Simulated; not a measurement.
# CaSnBH (built on the sites of a database entry of SrGaSnH): phonons up a ladder of methods, part 2 of 2

Aim: how much do the phonons of CaSnBH (built on the sites of a database entry of SrGaSnH) hang on the functional and the potentials, and what does each cost?

DFT PBEsol, scalar-relativistic, plane waves, PAW (the session's first sound run).

So far, highest optical mode at the zone centre (no LO-TO term) (cm⁻¹): step 5 (phonons at this level, cutoff 420 eV, k-mesh 9×9×6, PBEsol, PAW) 2000; step 7 (LDA, PAW, cell volume -3.6 %) 2027; step 9 (PBE, PAW, cell volume +4.5 %) 2015.

The structure was built from a prototype and need not be the compound's stable phase.

In doubt: the program warns that the response may not be converged on this k-mesh (steps 5, 7, 9, 11, 14), which bears on the force constants and all frequencies.

## 10. Relaxation at the next level, cutoff 500 eV, k-mesh 9×9×6

The meta-GGA r2SCAN uses the kinetic energy density and often gives cells nearer experiment than a GGA. The cell is relaxed at this level first, starting from the base cell; the level goes from PBEsol, PAW to r2SCAN, PAW, with a cutoff of 500 eV.

This step: DFT r2SCAN, scalar-relativistic, plane waves, PAW.

Input file input.yaml:

```yaml
crystal:
  lattice:
    - [3.8593499208, 2.6996e-06, 0.0]
    - [-1.9296772983, 3.3422937237, 0.0]
    - [0.0, 0.0, 4.8270948958]
  atoms:
    - { symbol: Ca, position: [0.0, 0.0, -0.0352868776] }
    - { symbol: B, position: [0.6666666667, 0.3333333333, 0.6448854952] }
    - { symbol: Sn, position: [0.3333333333, 0.6666666667, 0.4711653313] }
    - { symbol: H, position: [0.6666666667, 0.3333333333, 0.9085360509] }
kpoints:
  mp_grid: { grid: [9, 9, 6] }
hamiltonian:
  xc: r2scan
scf:
  occupations: { method: fixed }
output:
  forces: true
  stress: true
  eigenvalues: true
relax:
  adjacent_minimum: "off"
  f_tol: 0.001
  max_steps: 60
  cell: { stress_tol: 0.01 }
```

The run is started by

```console
$ dft run input.yaml --threads 8 --pin off --max-ram 14336MiB --backend cpu --events-out ev --progress --plain --runs-dir out
```

Wall time 20 s (8 threads of Arm Neoverse V2, shared host); peak memory 0.67 GiB.

The steps of the relaxation:

```
step  energy less that of the first step (eV)  largest force component (eV/Å)  pressure (GPa)  volume (Å³)
   1                                   0.0000                          0.2256            2.05        62.27
   2                                   0.0223                          0.4694           -2.11        67.40
   3                                  -0.0137                          0.1324           -0.33        64.49
   4                                  -0.0150                          0.1174           -0.10        64.44
   5                                  -0.0156                          0.0394            0.04        64.32
   6                                  -0.0156                          0.0005            0.00        64.32
  7*                                  -0.0159                          0.0005            0.01        64.32
   8                                  -0.0159                          0.0003            0.00        64.33
  9*                                  -0.0159                          0.0003            0.00        64.33
```

Relaxation steps marked * repeat the geometry before them on a plane-wave basis chosen anew for their cell, so energy and pressure can jump there. Relaxation step 2 was tried and not accepted.

The run keeps the 6 symmetry operations that it works with, so distortions that break them were not tested.

| conventional cell, symmetrised | before | after | change |
| --- | --- | --- | --- |
| a (Å) | 3.859 | 3.891 | +0.8 % |
| b (Å) | 3.859 | 3.891 | +0.8 % |
| c (Å) | 4.827 | 4.905 | +1.6 % |
| volume (Å³/atom) | 15.57 | 16.08 | +3.3 % |

The atoms that moved most (Å, as changes of fractional coordinates times the final cell):

```csv
atom,dx,dy,dz,length
H4,0.000,0.000,-0.028,0.028
Sn3,0.000,0.000,0.014,0.014
Ca1,0.000,0.000,0.009,0.009
```

The relaxed structure:

```xyz
4
Lattice="3.8914 0.0000 0.0000 -1.9457 3.3701 0.0000 0.0000 0.0000 4.9051" Properties=species:S:1:pos:R:3 pbc="T T T"
Ca    0.0000    0.0000   -0.1638
B     1.9457    1.1234    3.1680
Sn    0.0000    2.2467    2.3252
H     1.9457    1.1234    4.4282
```

The volume is 16.08 Å³/atom, +3.3 % against the base level.

The cell grew by 3.3 % in volume. From the first step to the last the energy fell by 0.016 eV, across changes of basis, and the largest move was 0.028 Å (H4).

## 11. Phonons at this level, cutoff 500 eV, k-mesh 9×9×6

Input file input.yaml:

```yaml
crystal:
  lattice:
    - [3.8914060713, 2.722e-06, 0.0]
    - [-1.945705393, 3.3700551532, 0.0]
    - [0.0, 0.0, 4.9051066839]
  atoms:
    - { symbol: Ca, position: [0.0, 0.0, -0.033386582] }
    - { symbol: B, position: [0.6666666667, 0.3333333333, 0.6458633498] }
    - { symbol: Sn, position: [0.3333333333, 0.6666666667, 0.4740436667] }
    - { symbol: H, position: [0.6666666667, 0.3333333333, 0.9027795652] }
kpoints:
  mp_grid: { grid: [9, 9, 6] }
hamiltonian:
  xc: r2scan
scf:
  occupations: { method: fixed }
output:
  eigenvalues: true
phonons:
  method: dfpt
  dielectric: true
  rigid_motions: translations
```

Wall time 2.1 min (8 threads); peak memory 2.5 GiB.

Without the LO-TO term. Patterns of degenerate modes are one choice out of their space. Modes at Γ, with each element's share of the kinetic energy:

| mode | frequency (cm⁻¹) | symmetry | Ca % | B % | Sn % | H % |
| --- | --- | --- | --- | --- | --- | --- |
| 1 | 0.0 | acoustic | 23 | 6 | 70 | 1 |
| 2 | 0.0 | acoustic | 23 | 6 | 70 | 1 |
| 3 | 0.0 | acoustic | 23 | 6 | 70 | 1 |
| 4 | 169.1 | E | 74 | 0 | 25 | 0 |
| 5 | 169.1 | E | 74 | 0 | 25 | 0 |
| 6 | 211.4 | A1 | 77 | 2 | 21 | 0 |
| 7 | 398.7 | A1 | 0 | 84 | 9 | 7 |
| 8 | 478.9 | E | 2 | 92 | 5 | 2 |
| 9 | 478.9 | E | 2 | 92 | 5 | 2 |
| 10 | 1013.4 | E | 0 | 2 | 0 | 98 |
| 11 | 1013.4 | E | 0 | 2 | 0 | 98 |
| 12 | 2054.6 | A1 | 0 | 8 | 0 | 92 |

The highest optical mode at the zone centre (no LO-TO term) is 2054.6 cm⁻¹, +54.2 cm⁻¹ against the base run, at a volume +3.3 % from the base. Acoustic zeros apart, the lowest mode solved is real, 169 cm⁻¹.

The log warns of the k mesh: “the force constants stand on the 9×9×6 k-mesh, whose period is 11.97 times the interband length at k = (0.0000, 0.0000, -0.5000), direct gap 2.634 eV, under 14: take them and everything formed from them as unconverged”.

## 12. Relaxation at the next level, cutoff 6600 eV, k-mesh 9×9×6

PBE is the common GGA; it tends to give cells a little large. PAW datasets of another library (JTH) are used. The cell is relaxed at this level first, starting from the base cell; the level goes from PBEsol, PAW to PBE, JTH PAW, with a cutoff of 6600 eV. More than one thing changes, so a shift can't be laid on one alone.

This step: DFT PBE, scalar-relativistic, plane waves, JTH PAW.

Input file input.yaml:

```yaml
crystal:
  lattice:
    - [3.8593499208, 2.6996e-06, 0.0]
    - [-1.9296772983, 3.3422937237, 0.0]
    - [0.0, 0.0, 4.8270948958]
  atoms:
    - { symbol: Ca, position: [0.0, 0.0, -0.0352868776] }
    - { symbol: B, position: [0.6666666667, 0.3333333333, 0.6448854952] }
    - { symbol: Sn, position: [0.3333333333, 0.6666666667, 0.4711653313] }
    - { symbol: H, position: [0.6666666667, 0.3333333333, 0.9085360509] }
kpoints:
  mp_grid: { grid: [9, 9, 6] }
hamiltonian:
  xc: pbe
  pseudopotentials: { kind: paw, source: jth }
scf:
  occupations: { method: fixed }
output:
  forces: true
  stress: true
  eigenvalues: true
relax:
  adjacent_minimum: "off"
  f_tol: 0.001
  max_steps: 60
  cell: { stress_tol: 0.01 }
```

The job ended after 50 s (8 threads; peak memory 7.8 GiB).

The run was cut off at the time limit before the relaxation met all its tests.

The program's message: “cancelled by the caller after 1 completed ionic steps”

## 13. Relaxation at the next level, cutoff 1116 eV, k-mesh 9×9×6

BLYP is a GGA built for molecules and tends to give solids large cells. Norm-conserving potentials are used, which need a higher cutoff. The cell is relaxed at this level first, starting from the base cell; the level goes from PBEsol, PAW to BLYP, NC, with a cutoff of 1116 eV. More than one thing changes, so a shift can't be laid on one alone.

This step: DFT BLYP, scalar-relativistic, plane waves, norm-conserving pseudopotentials.

Changes to input.yaml since step 12:

```diff
@@ -13,4 +13,4 @@
 hamiltonian:
-  xc: pbe
-  pseudopotentials: { kind: paw, source: jth }
+  xc: blyp
+  pseudopotentials: { kind: nc }
 scf:
```

It took 51 s on 8 threads; peak memory 0.79 GiB.

The volume is 17.12 Å³/atom, +10.0 % against the base level.

## 14. Phonons at this level, cutoff 1116 eV, k-mesh 9×9×6

input.yaml, the sections that differ from step 13:

```yaml
crystal:
  lattice:
    - [3.9652210394, 2.7736e-06, 0.0]
    - [-1.9826129218, 3.433980765, 0.0]
    - [0.0, 0.0, 5.0305208425]
  atoms:
    - { symbol: Ca, position: [0.0, 0.0, -0.038246417] }
    - { symbol: B, position: [0.6666666667, 0.3333333333, 0.6513172735] }
    - { symbol: Sn, position: [0.3333333333, 0.6666666667, 0.4744148952] }
    - { symbol: H, position: [0.6666666667, 0.3333333333, 0.9018142481] }
output:
  eigenvalues: true
phonons:
  method: dfpt
  dielectric: true
  rigid_motions: translations
# kpoints, hamiltonian, scf: as in step 13
# relax: removed
```

It took 2.3 min on 8 threads; peak memory 3.3 GiB.

Without the LO-TO term. Patterns of degenerate modes are one choice out of their space. Modes at Γ, with each element's share of the kinetic energy:

| mode | frequency (cm⁻¹) | symmetry | Ca % | B % | Sn % | H % |
| --- | --- | --- | --- | --- | --- | --- |
| 1 | 0.0 | acoustic | 23 | 6 | 70 | 1 |
| 2 | 0.0 | acoustic | 23 | 6 | 70 | 1 |
| 3 | 0.0 | acoustic | 23 | 6 | 70 | 1 |
| 4 | 147.1 | E | 74 | 0 | 26 | 0 |
| 5 | 147.1 | E | 74 | 0 | 26 | 0 |
| 6 | 191.2 | A1 | 76 | 2 | 21 | 0 |
| 7 | 375.0 | A1 | 0 | 83 | 10 | 7 |
| 8 | 428.9 | E | 2 | 91 | 5 | 2 |
| 9 | 428.9 | E | 2 | 91 | 5 | 2 |
| 10 | 917.4 | E | 0 | 2 | 0 | 97 |
| 11 | 917.4 | E | 0 | 2 | 0 | 97 |
| 12 | 2015.1 | A1 | 0 | 8 | 0 | 92 |

The highest optical mode at the zone centre (no LO-TO term) is 2015.1 cm⁻¹, +14.7 cm⁻¹ against the base run, at a volume +10.0 % from the base. Acoustic zeros apart, the lowest mode solved is real, 147 cm⁻¹.

The log warns of the k mesh: “the force constants stand on the 9×9×6 k-mesh, whose period is 11.30 times the interband length at k = (0.0000, 0.0000, -0.5000), direct gap 2.045 eV, under 14: take them and everything formed from them as unconverged”.

## 15. Relaxation at the next level, cutoff 420 eV, k-mesh 6×6×4

A screened hybrid mixes in a quarter of short-range exact exchange, which tends to open gaps and stiffen bonds; exact exchange is dear, so it runs on a coarser k mesh. The cell is relaxed at this level first, starting from the base cell; the level goes from PBEsol, PAW to HSE06, PAW, with a 6×6×4 k mesh.

This step: DFT HSE06, scalar-relativistic, plane waves, PAW.

Input file input.yaml:

```yaml
crystal:
  lattice:
    - [3.8593499208, 2.6996e-06, 0.0]
    - [-1.9296772983, 3.3422937237, 0.0]
    - [0.0, 0.0, 4.8270948958]
  atoms:
    - { symbol: Ca, position: [0.0, 0.0, -0.0352868776] }
    - { symbol: B, position: [0.6666666667, 0.3333333333, 0.6448854952] }
    - { symbol: Sn, position: [0.3333333333, 0.6666666667, 0.4711653313] }
    - { symbol: H, position: [0.6666666667, 0.3333333333, 0.9085360509] }
kpoints:
  mp_grid: { grid: [6, 6, 4] }
hamiltonian:
  xc: hse06
scf:
  occupations: { method: fixed }
output:
  forces: true
  stress: true
  eigenvalues: true
relax:
  adjacent_minimum: "off"
  f_tol: 0.001
  max_steps: 60
  cell: { stress_tol: 0.01 }
```

The job ended after 92 s (8 threads; peak memory 1.9 GiB; 11 min of CPU time).

The volume is 16.03 Å³/atom, +3.0 % against the base level.

## 16. Phonons at this level, cutoff 420 eV, k-mesh 6×6×4

Phonons at this level's own cell. They come from finite displacements.

Input file input.yaml:

```yaml
crystal:
  lattice:
    - [3.8822082367, 2.7156e-06, 0.0]
    - [-1.9411064701, 3.362089598, 0.0]
    - [0.0, 0.0, 4.9137118415]
  atoms:
    - { symbol: Ca, position: [0.0, 0.0, -0.0341301976] }
    - { symbol: B, position: [0.6666666667, 0.3333333333, 0.6456663685] }
    - { symbol: Sn, position: [0.3333333333, 0.6666666667, 0.475680996] }
    - { symbol: H, position: [0.6666666667, 0.3333333333, 0.902082833] }
kpoints:
  mp_grid: { grid: [6, 6, 4] }
hamiltonian:
  xc: hse06
scf:
  occupations: { method: fixed }
output:
  eigenvalues: true
phonons:
  method: fd
  supercell: [1, 1, 1]
```

Run time: 86 s. Hardware: 8 threads; peak memory 2.3 GiB; 10 min of CPU time.

The highest optical mode at the zone centre (no LO-TO term) is 2078.4 cm⁻¹, +78.0 cm⁻¹ against the base run, at a volume +3.0 % from the base. Acoustic zeros apart, the lowest mode solved is real, 170 cm⁻¹.

## 17. Comparing the runs

Times are for 8 threads of Arm Neoverse V2, shared host. The runs compared:

```csv
no.,level,highest optical mode at the zone centre (no LO-TO term) (cm⁻¹),volume per atom (Å³),lowest optical zone-centre mode (cm⁻¹),time,memory (GiB)
1,"PBEsol, PAW",2000,15.57,172.2,38 s,0.97
2,"LDA, PAW",2027,15.00,178.7,35 s,0.97
3,"PBE, PAW",2015,16.26,162.7,41 s,1.00
4,"r2SCAN, PAW",2055,16.08,169.1,2.1 min,2.5
5,"BLYP, NC",2015,17.12,147.1,2.3 min,3.3
6,"HSE06, PAW",2078,16.03,170.2,86 s,2.3
```

## 18. The ladder

All rungs together, with their cost.

Cost is the CPU time of the rung's last relaxation and its phonon run, which differ in method or in what they compute, so the costs are not like for like. Ladder, by row:

```
      level  volume (Å³/atom)  gap on mesh (eV)  highest optical mode at Γ (cm⁻¹)  lowest solved mode, acoustic zeros apart (cm⁻¹)  highest frequency (cm⁻¹)  zero-point energy (eV/cell)  mean ε∞  core-minutes
PBEsol, PAW             15.57             1.095                              2000                                            172.2                         –                            –    11.61           5.2
   LDA, PAW                15             1.111                              2027                                            178.7                         –                            –    11.59           5.3
   PBE, PAW             16.27             1.134                              2015                                            162.7                         –                            –    11.48           6.3
r2SCAN, PAW             16.08             1.336                              2055                                            169.1                         –                            –    10.44          18.5
   BLYP, NC             17.12               1.2                              2015                                            147.1                         –                            –    11.38          24.4
 HSE06, PAW             16.03             1.698                              2078                                            170.2                         –                            –        –            21
```

## 19. What came out

```
highest optical mode at the zone centre (no LO-TO term), PBEsol, PAW : 2000 cm⁻¹
highest optical mode at the zone centre (no LO-TO term), LDA, PAW    : 2027 cm⁻¹
highest optical mode at the zone centre (no LO-TO term), PBE, PAW    : 2015 cm⁻¹
highest optical mode at the zone centre (no LO-TO term), r2SCAN, PAW : 2055 cm⁻¹
highest optical mode at the zone centre (no LO-TO term), BLYP, NC    : 2015 cm⁻¹
highest optical mode at the zone centre (no LO-TO term), HSE06, PAW  : 2078 cm⁻¹
```

Across the rungs the highest optical mode at the zone centre (no LO-TO term) spans 2000 cm⁻¹ (PBEsol, PAW) to 2078 cm⁻¹ (HSE06, PAW), a spread of 3.9 % of the base value, while the cell spans 15.00 (LDA, PAW) to 17.12 Å³/atom (BLYP, NC). The phonon runs cost from 4.2 min (LDA, PAW) to 18 min (BLYP, NC) of CPU time. The rungs differ in method, mesh or in what they compute (field response, Raman tensors), so these times are not like for like. The lowest optical mode at Γ spans 147 cm⁻¹ (BLYP, NC) to 179 cm⁻¹ (LDA, PAW). Each level has its own relaxed cell, and hybrids run on coarser k meshes. With the field response the log warns that the k mesh is coarse for the force constants too, so the frequencies may not be converged. Spin-orbit coupling is left out, which can matter for the heavy elements here. The starting cell was built on a prototype and not taken from a measurement, so the phase need not exist. These are harmonic frequencies at zero temperature: anharmonic shifts, linewidths and thermal expansion are left out.

[Logs are printed without paths, hosts, clocks, repeated set-up lines and the standing remarks that a program may print on its own settings, such as how far it seeks lower states.]

[Hosts, paths, dates, database ids (printed as entryN), source tags and the programs' standing remarks are cut or masked in the printed files.]
